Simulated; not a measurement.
# 1T-CdCl2 monolayer in a perpendicular field, part 3 of 3

Wanted: the out-of-plane response of the 1T-CdCl2 monolayer. A positive field points along +c.

Plane-wave DFT, PBE-D3(BJ), built-in PAW (the session's first sound run).

So far. Step 8 (Single point, field -0.25 V/Å): The dipole is -0.0709 e·Å, and the gap 3.954 eV. Step 9 (Response, atoms held): The induced dipole is that of a conductor 4.00 Å thick.

## 10. With spin-orbit coupling

This step: plane-wave DFT, PBE, fully relativistic PAW with spin-orbit coupling.

Heavy atoms split their bands by spin-orbit coupling, so this run uses fully relativistic files and two-component states.

input.yaml reads:

```yaml
crystal:
  lattice:
    - [3.8482857045, 0.0, 0.0]
    - [-1.9241428523, 3.3327131812, 0.0]
    - [0.0, 0.0, 20.9109012851]
  atoms:
    - { symbol: Cl, position: [0.6666666667, 0.3333333333, 0.4303975174] }
    - { symbol: Cd, position: [0.0, 0.0, 0.5] }
    - { symbol: Cl, position: [0.3333333333, 0.6666666667, 0.5696024826] }
kpoints:
  mp_grid: { grid: [12, 12, 1] }
  band_path: { path: [[0, 0, 0], [0.12, 0, 0]], npoints: 24 }
hamiltonian:
  xc: pbe
  pseudopotentials: { kind: paw_fr }
magnetization:
  noncollinear: true
  spin_orbit: true
scf:
  occupations: { method: fermi_dirac, width: 0.05 }
  convergence: { dr2_threshold: 1.0e-09 }
efield:
  axis: 3
  dipole_correction: true
  ramp_position: 0.97
  ramp_width: 0.06
  amplitude: 0
output:
  write_potential: true
  write_density: true
  volumetric_format: npy
```

Launch:

```sh
dft run input.yaml --threads 2 --pin off --max-ram 3072MiB --backend cpu --events-out ev --progress --plain --runs-dir out
```

Numbers of over 12 decimals in the logs are rounded to 6 here.

What it wrote:

```text
[...]
non-collinear run that drives no moment, with spin-orbit: no starting moment large enough to seed its density (crystal.atoms[].spin), no starting occupations that ask for one, no magnetisation constraint and no magnetic field, so the semilocal B_xc is pinned to zero
Crystal: 3 atoms, lattice volume = 268.187 Å³
Basis set: ecut = 420 eV, 5205 PW (Γ)
Bands: 42, of which v1, the nominal top of the filled ones, is band 34 counted from 1 (33 counted from 0)
Symmetry: 6 space group operations + 6 with time reversal
k-points: 19 of 144 (time reversal used)
Projection manifold: j_resolved (fully-relativistic pseudo-atomic orbitals)
[...]
SCF iter   1: F=—  HF=-10420.115256 eV  |F-HF|=—  |Δ(HF+E_count)|=         —  Δρ=1.86e-2  dr2=2.13e0  dr2_m=0.00e0 (ungated)  ethr=3.10e-3  |M|=0.00e0 ∫|m|=0.00e0 μB  |m|>n=0.0e0 m-floor=0.0e0 τ_xc=0.0e0  β_m=0.30  p=0.000 e·Å  D=2.02e-14 V/Å  ΔV_dip=-0.00 eV  dr2_dipole=1.70e-8  V_vac-E_F(+/−)=5.74/5.74 eV  ⟨swp⟩=12.6  Hψ=5014  notcnv=0  defer=12
[...]
spin=Noncollinear: Resta preconditioning applied to the charge; magnetization (m_x, m_y, m_z) channels mix plain (no charge-response kernel on spin).
SCF iter   2: F=—  HF=-10419.581083 eV  |F-HF|=—  |Δ(HF+E_count)|=   5.34e-1  Δρ=1.01e-2  dr2=4.50e-1  dr2_m=0.00e0 (ungated)  ethr=3.10e-3  |M|=0.00e0 ∫|m|=0.00e0 μB  |m|>n=0.0e0 m-floor=0.0e0 τ_xc=0.0e0  β_m=0.42  p=-0.000 e·Å  D=-2.15e-5 V/Å  ΔV_dip=0.00 eV  dr2_dipole=1.04e-8  V_vac-E_F(+/−)=5.88/5.88 eV  ⟨swp⟩=3.1  Hψ=1319  notcnv=0  defer=61
[...]
SCF iter  10: F=-10419.458718 eV  HF=-10419.458718 eV  |F-HF|=1.04e-10  |Δ(HF+E_count)|=   2.92e-9  Δρ=2.89e-7  dr2=1.90e-10  dr2_m=0.00e0 (ungated)  ethr=2.94e-12  |M|=0.00e0 ∫|m|=0.00e0 μB  |m|>n=0.0e0 m-floor=0.0e0 τ_xc=0.0e0  p=-0.000 e·Å  D=-2.70e-7 V/Å  ΔV_dip=0.00 eV  dr2_dipole=1.96e-12  V_vac-E_F(+/−)=5.93/5.93 eV  ⟨swp⟩=15.8  Hψ=3233  notcnv=0
SCF 1 converged in 10 iterations: F = -10419.458718 eV  dr2 = 1.90e-10
[...]
SCF converged after 10 iterations
Magnetization: |M| = 0.0000 μB,  M = (+0.0000, +0.0000, +0.0000) μB
Absolute magnetization: 0.0000 μB (∫|m|)
  site 0: m = (+0.0000, +0.0000, +0.0000) μB, |m| = 0.0000 μB  (R = 1.10 Å)
  site 1: m = (+0.0000, +0.0000, +0.0000) μB, |m| = 0.0000 μB  (R = 1.10 Å)
  site 2: m = (+0.0000, +0.0000, +0.0000) μB, |m| = 0.0000 μB  (R = 1.10 Å)
Free energy (F): -10419.458718 eV
[...]
Internal energy: -10419.458718 eV  (E = F + TS)
E sigma→0 (E₀):  -10419.458718 eV
Fermi energy:    -2.653312 eV
Dipole field:    D = 0.000001 V/Å  (p = 0.000002 e·Å, saw-weighted, corrected)
Work function:   Φ+ = 5.9265 eV   Φ− = 5.9266 eV
[...]
--- Band table (eV; the first three rows and the last of 19) ---
  k-point 0: bands = [... 30 lower, -4.7376, -4.7376, -4.6884, -4.6884, -0.7489, -0.7489, 1.5405, 1.5405, ... 4 higher]
  k-point 1: bands = [... 30 lower, -4.8645, -4.8645, -4.7195, -4.7195, -0.5619, -0.5619, 1.7757, 1.7757, ... 4 higher]
  k-point 2: bands = [... 30 lower, -5.1673, -5.1673, -4.7410, -4.7410, -0.1430, -0.1430, 2.2922, 2.2922, ... 4 higher]
  k-point 18: bands = [... 30 lower, -5.0186, -5.0186, -4.9940, -4.9940, 0.6305, 0.6305, 3.7131, 3.7131, ... 4 higher]
```

Run time: 65 s. Hardware: 2 threads of Arm Neoverse V1, shared host; peak memory 1.1 GiB; 2.2 min of CPU time.

Numbers from this step:

| Item | Value |
| --- | --- |
| gap on the k-mesh | 3.939 eV |
| dipole along the normal | 2.01e-6 e·Å |
| gap along the path | 3.939 eV |
| smallest direct gap along the path | 3.939 eV |
| ionisation energy, upper face | 7.962 eV |
| electron affinity, upper face | 4.022 eV |
| gap, the smaller of path and mesh | 3.939 eV |

Electronic bands along the path, in eV, zero at the Fermi level of the run, which the smearing sets inside the gap:

| point | band 31 | band 32 | band 33 | band 34 | band 35 | band 36 | band 37 | band 38 |
| --- | --- | --- | --- | --- | --- | --- | --- | --- |
| Γ | -2.08 | -2.08 | -2.04 | -2.04 | 1.90 | 1.90 | 4.19 | 4.19 |
| halfway | -2.15 | -2.15 | -2.06 | -2.06 | 2.00 | 2.00 | 4.32 | 4.32 |
| end | -2.35 | -2.35 | -2.08 | -2.08 | 2.26 | 2.26 | 4.65 | 4.65 |

The gap is 3.94 eV, with the valence edge 7.96 eV and the conduction edge 4.02 eV under the upper vacuum level.

## 11. With spin-orbit coupling, field 0.2 V/Å

The same in a field along the normal.

input.yaml: that of step 10 with these lines changed.

```diff
@@ -26,3 +26,3 @@
   ramp_width: 0.06
-  amplitude: 0
+  amplitude: 0.2
 output:
```

What it wrote:

```text
[...]
Crystal: 3 atoms, lattice volume = 268.187 Å³
Basis set: ecut = 420 eV, 5205 PW (Γ)
Bands: 42, of which v1, the nominal top of the filled ones, is band 34 counted from 1 (33 counted from 0)
Symmetry: 6 space group operations + 6 with time reversal
k-points: 19 of 144 (time reversal used)
[...]
k-point 1: bands = [... 30 lower, -4.8613, -4.8609, -4.7164, -4.7156, -0.5658, -0.5650, 1.7616, 1.7658, ... 4 higher]
  k-point 2: bands = [... 30 lower, -5.1687, -5.1587, -4.7390, -4.7378, -0.1465, -0.1456, 2.2476, 2.2637, ... 4 higher]
  k-point 18: bands = [... 30 lower, -5.0376, -5.0119, -4.9992, -4.9756, 0.6289, 0.6290, 3.7028, 3.7164, ... 4 higher]
[key lines of the parts left out:]
SCF converged after 10 iterations
Magnetization: |M| = 0.0000 μB,  M = (+0.0000, +0.0000, +0.0000) μB
Free energy (F): -10419.464393 eV
Fermi energy:    -2.653983 eV
Dipole field:    D = 0.038288 V/Å  (p = 0.056746 e·Å, saw-weighted, corrected)
```

Run time: 66 s. Hardware: 2 threads; peak memory 1.1 GiB.

Numbers from this step:

```
gap on the k-mesh                  : 3.932 eV
dipole along the normal            : 0.05675 e·Å
gap along the path                 : 3.932 eV
smallest direct gap along the path : 3.932 eV
gap, the smaller of path and mesh  : 3.932 eV
```

The dipole is 0.0567 e·Å, and the gap 3.932 eV.

## 12. The same run with other settings

This step: plane-wave DFT, PBE-D3(BJ), built-in PAW, but for the change named below.

A run with a changed input: it repeats the earlier run at 0.03 V/Å with magnetization to spin_polarized: true, scf.mixing.algorithm to broyden, scf.mixing.beta to 0.9 and scf.mixing.ndim to 8.

input.yaml reads:

```yaml
crystal:
  lattice:
    - [3.8482857045, 0.0, 0.0]
    - [-1.9241428523, 3.3327131812, 0.0]
    - [0.0, 0.0, 20.9109012851]
  atoms:
    - { symbol: Cl, position: [0.6666666667, 0.3333333333, 0.4303975174], spin: -0.5 }
    - { symbol: Cd, position: [0.0, 0.0, 0.5], spin: 4.0 }
    - { symbol: Cl, position: [0.3333333333, 0.6666666667, 0.5696024826], spin: 0.5 }
kpoints:
  mp_grid: { grid: [12, 12, 1] }
  band_path:
    path: [[0, 0, 0], [0.5, 0, 0], [0.33333333, 0.33333333, 0], [0, 0, 0]]
    npoints: 16
hamiltonian:
  xc: pbe
  dispersion: d3bj
scf:
  occupations: { method: fermi_dirac, width: 0.05 }
  convergence: { dr2_threshold: 1.0e-10 }
  mixing: { algorithm: broyden, beta: 0.9, ndim: 8 }
efield:
  axis: 3
  dipole_correction: true
  ramp_position: 0.97
  ramp_width: 0.06
  amplitude: 0.03
output:
  write_potential: true
  write_density: true
  volumetric_format: npy
magnetization:
  spin_polarized: true
```

What it wrote:

```text
[...]
Crystal: 3 atoms, lattice volume = 268.187 Å³
Basis set: ecut = 420 eV, 5205 PW (Γ)
Bands: 24, of which v1, the nominal top of the filled ones, is band 17 counted from 1 (16 counted from 0)
Symmetry: 6 space group operations
k-points: 19 of 144 (time reversal used)
[...]
Starting moments: Σ|m| = 5 μB on 3 of 3 sites
[...]
SCF iter   1: F=—  HF=-10415.272415 eV  |F-HF|=—  |Δ(HF+E_count)|=         —  Δρ=7.77e-2 (↑7.77e-2 ↓7.22e-2)  dr2=2.13e0  dr2_m=1.36e1  M=0.000 μB ∫|m|=0.278 μB  β_m=0.90  ethr=3.10e-3  p=0.010 e·Å  D=6.48e-3 V/Å  ΔV_dip=-0.14 eV  dr2_dipole=3.43e-5  V_vac-E_F(+/−)=5.89/5.46 eV  ⟨swp⟩=8.0  Hψ=5073  notcnv=0
[...]
spin=Collinear: Resta preconditioning applied to the charge; magnetization (m = ρ↑ − ρ↓) channel mixes plain (no charge-response kernel on spin).
SCF iter   2: F=—  HF=-10417.724184 eV  |F-HF|=—  |Δ(HF+E_count)|=    2.45e0  Δρ=1.83e-2 (↑8.80e-3 ↓1.83e-2)  dr2=1.63e0  dr2_m=2.74e-1  M=0.000 μB ∫|m|=0.064 μB  β_m=0.90  ethr=3.10e-3  p=0.004 e·Å  D=2.83e-3 V/Å  ΔV_dip=-0.06 eV  dr2_dipole=2.14e-4  V_vac-E_F(+/−)=6.36/5.85 eV  ⟨swp⟩=3.9  Hψ=2414  notcnv=0  defer=81  κ⁻¹=1.0e0(r=1)
[...]
SCF iter   5: F=—  HF=-10417.285135 eV  |F-HF|=—  |Δ(HF+E_count)|=   8.26e-4  Δρ=1.13e-4 (↑8.17e-5 ↓1.13e-4)  dr2=2.65e-4  dr2_m=5.67e-6  M=0.000 μB ∫|m|=0.001 μB  β_m=0.90  ethr=9.64e-6  p=0.011 e·Å  D=7.35e-3 V/Å  ΔV_dip=-0.15 eV  dr2_dipole=4.65e-5  V_vac-E_F(+/−)=6.13/5.72 eV  ⟨swp⟩=2.0  Hψ=1262  notcnv=0  defer=80
[...]
spin-set hold released at iteration 5 (site moments contracting): the magnetisation degrees of freedom join the quasi-Newton model from the next iteration; the mixer history was flushed
SCF iter   6: F=—  HF=-10417.285231 eV  |F-HF|=—  |Δ(HF+E_count)|=   9.64e-5  Δρ=1.30e-4 (↑1.30e-4 ↓1.18e-4)  dr2=6.51e-4  dr2_m=3.15e-7  M=0.000 μB ∫|m|=0.000 μB  β_m=0.90  ethr=7.80e-7  p=0.005 e·Å  D=3.17e-3 V/Å  ΔV_dip=-0.07 eV  dr2_dipole=1.22e-4  V_vac-E_F(+/−)=6.17/5.67 eV  ⟨swp⟩=2.4  Hψ=1340  notcnv=0  defer=80  κ⁻¹=1.0e0(r=1)
[...]
SCF iter  12: F=-10417.285169 eV  HF=-10417.285169 eV  |F-HF|=3.64e-12  |Δ(HF+E_count)|=  9.09e-12  Δρ=2.50e-8 (↑2.50e-8 ↓2.22e-8)  dr2=3.28e-12  dr2_m=3.01e-13  M=0.000 μB ∫|m|=0.000 μB  ethr=1.00e-12  p=0.009 e·Å  D=5.74e-3 V/Å  ΔV_dip=-0.12 eV  dr2_dipole=3.17e-14  V_vac-E_F(+/−)=6.14/5.70 eV  ⟨swp⟩=2.6  Hψ=1796  notcnv=0
SCF 1 converged in 12 iterations: F = -10417.285169 eV  dr2 = 3.28e-12
[...]
WARN: the starting moments were not kept: the SCF closed with an absolute magnetisation of 7.1e-7 μB, where they sum to 5 μB in size (3 sites). That is at most 0.1 of that sum. Measured as dr2_m measures the in/out step, that magnetisation stands 5.1e-14 eV from none, at or under the dr2_threshold of 1.0e-10 eV: it is no larger than a step whose dr2_m would equal this threshold. The system may hold no moment; this SC [...]
[...]
this state was not tested for a lower state beside it, because the mixer in use, unlike msr1, does not test its closes by its own steps (another_mixer; see scf.mixing.algorithm and scf.lower_state_search)
[...]
SCF converged after 12 iterations
Magnetization: 0.0000 μB (17.0000 up, 17.0000 down)
Absolute magnetization: 0.0000 μB (∫|ρ↑−ρ↓|, with the PAW one-centre terms)
[...]
Per-site moments (μB) at R_I (Å): [(-1.2867525046806385e-7, 1.095634), (1.7273725918589164e-8, 1.095634), (9.807751211977614e-8, 1.095634)]
Free energy (F): -10417.285169 eV
[...]
Internal energy: -10417.285169 eV  (E = F + TS)
E sigma→0 (E₀):  -10417.285169 eV
Fermi energy:    -2.656915 eV
Dipole field:    D = 0.005741 V/Å  (p = 0.008509 e·Å, saw-weighted, corrected)
Work function:   not extracted (applied field tilts the vacuum); planar V_es + V_field profile in the machine report
[...]
--- Band table (eV; the first three rows and the last of 38) ---
  k-point 0 ↑: bands = [... 13 lower, -5.2535, -5.2535, -4.7157, -4.7157, -0.7503, 1.5512, 2.9271, 3.0998, ... 3 higher]
  k-point 1 ↑: bands = [... 13 lower, -5.3353, -5.3057, -4.8654, -4.7253, -0.5633, 1.7868, 2.9925, 3.1660, ... 3 higher]
  k-point 2 ↑: bands = [... 13 lower, -5.4522, -5.3036, -5.1731, -4.7451, -0.1444, 2.3049, 3.1087, 3.3717, ... 3 higher]
  k-point 18 ↓: bands = [... 13 lower, -6.6824, -6.3860, -5.0118, -5.0061, 0.6290, 3.7977, 3.7996, 5.0407, ... 3 higher]
```

Elapsed: 29 s, on 2 threads; peak memory 0.6 GiB; 58 s of CPU time.

This step gave:

```yaml
gap_on_the_k_mesh: 3.965 eV
dipole_along_the_normal: 0.008509 e·Å
gap_along_the_path: 3.965 eV
gap_the_smaller_of_path_and_mesh: 3.965 eV
```

Deep bands are left out, so band numbers here count from the lowest band kept and differ from the log's. The electronic bands at the labelled points (eV, zero at the Fermi level of the run, which the smearing sets inside the gap; # counts the bands kept):

| point | up #5 | up #7 | up #8 | up #9 | down #5 | down #7 | down #8 | down #9 |
| --- | --- | --- | --- | --- | --- | --- | --- | --- |
| Γ | -2.60 | -2.06 | -2.06 | 1.91 | -2.60 | -2.06 | -2.06 | 1.91 |
| halfway | -3.00 | -2.45 | -2.11 | 2.86 | -3.00 | -2.45 | -2.11 | 2.86 |
| M | -3.41 | -2.24 | -2.13 | 2.75 | -3.41 | -2.24 | -2.13 | 2.75 |
| halfway | -3.72 | -2.35 | -2.24 | 3.06 | -3.72 | -2.35 | -2.24 | 3.06 |
| K | -4.03 | -2.35 | -2.35 | 3.29 | -4.03 | -2.35 | -2.35 | 3.29 |
| halfway | -3.49 | -2.38 | -2.29 | 3.03 | -3.49 | -2.38 | -2.29 | 3.03 |
| Γ | -2.60 | -2.06 | -2.06 | 1.91 | -2.60 | -2.06 | -2.06 | 1.91 |

| quantity | this run | earlier run | difference |
| --- | --- | --- | --- |
| dipole along the normal (e·Å) | 0.008509 | 0.008509 | -4.7e-8 |
| gap along the path (eV) | 3.965 | 3.965 | 3.8e-5 |
| gap on the k-mesh (eV) | 3.965 | 3.965 | 3.4e-7 |

Nothing in the table moves by 0.01 in its unit (for the dipole 0.5 % and 5e-5 e·Å). The run took 12 SCF cycles against 11.

No band crosses the Fermi level on this path.

## 13. Varying the input

This step: plane-wave DFT, PBE-D3(BJ), built-in PAW.

An input spoilt on purpose, to show how the run answers: it repeats the earlier run at 0.03 V/Å with crystal.atoms[0].spin to 2.0, and scf.max_iter set to 100.

input.yaml, the sections that differ from step 12:

```yaml
crystal:
  lattice:
    - [3.8482857045, 0.0, 0.0]
    - [-1.9241428523, 3.3327131812, 0.0]
    - [0.0, 0.0, 20.9109012851]
  atoms:
    - { symbol: Cl, position: [0.6666666667, 0.3333333333, 0.4303975174], spin: 2.0 }
    - { symbol: Cd, position: [0.0, 0.0, 0.5] }
    - { symbol: Cl, position: [0.3333333333, 0.6666666667, 0.5696024826] }
scf:
  occupations: { method: fermi_dirac, width: 0.05 }
  convergence: { dr2_threshold: 1.0e-10 }
  max_iter: 100
# kpoints, hamiltonian, efield, output: as in step 12
# magnetization: removed
```

What it wrote:

```text
Error: inconsistent input (magnetization.spin_polarized): false but per-atom `spin:`, `per_species`, `initial_magnetization`, `magnetic_field`, or `spin_locking` is set
```

The job ended after 0.01 s (2 threads; peak memory 0.06 GiB).

The input was rejected at the start.

The program's message: “Error: inconsistent input (magnetization.spin_polarized): false but per-atom `spin:`, `per_species`, `initial_magnetization`, `magnetic_field`, or `spin_locking` is set”

The fault put into the input: a moment without spin polarisation.

## 14. Summary of results

```yaml
gap_without_field: 3.97 eV
ionisation_energy_upper_face: 7.99 eV
electron_affinity_upper_face: 4.02 eV
equivalent_conductor_thickness_atoms_held: 4.00 Å
```

The induced dipole equals that of a perfect conductor 4.00 Å thick, while the outer atoms lie 2.91 Å apart; an out-of-plane ε follows only once a thickness t is chosen, by 1 − 1/ε = 4.00 Å / t. The gap goes from 3.97 eV to 3.95 eV at -0.25 V/Å. Semilocal functionals give gaps that are too small, and excitons are not included. The field series itself is without spin-orbit coupling.

[Logs are printed without paths, hosts, clocks, repeated set-up lines and the standing remarks that a program may print on its own settings, such as how far it seeks lower states.]

[Hosts, paths, dates, database ids (printed as entryN), source tags and the programs' standing remarks are cut or masked in the printed files.]

[Maps of the electrostatic potential energy from the program leave out the sawtooth potential of an applied field or a dipole correction, so their vacuum need not be flat; planar profiles and work functions include it.]
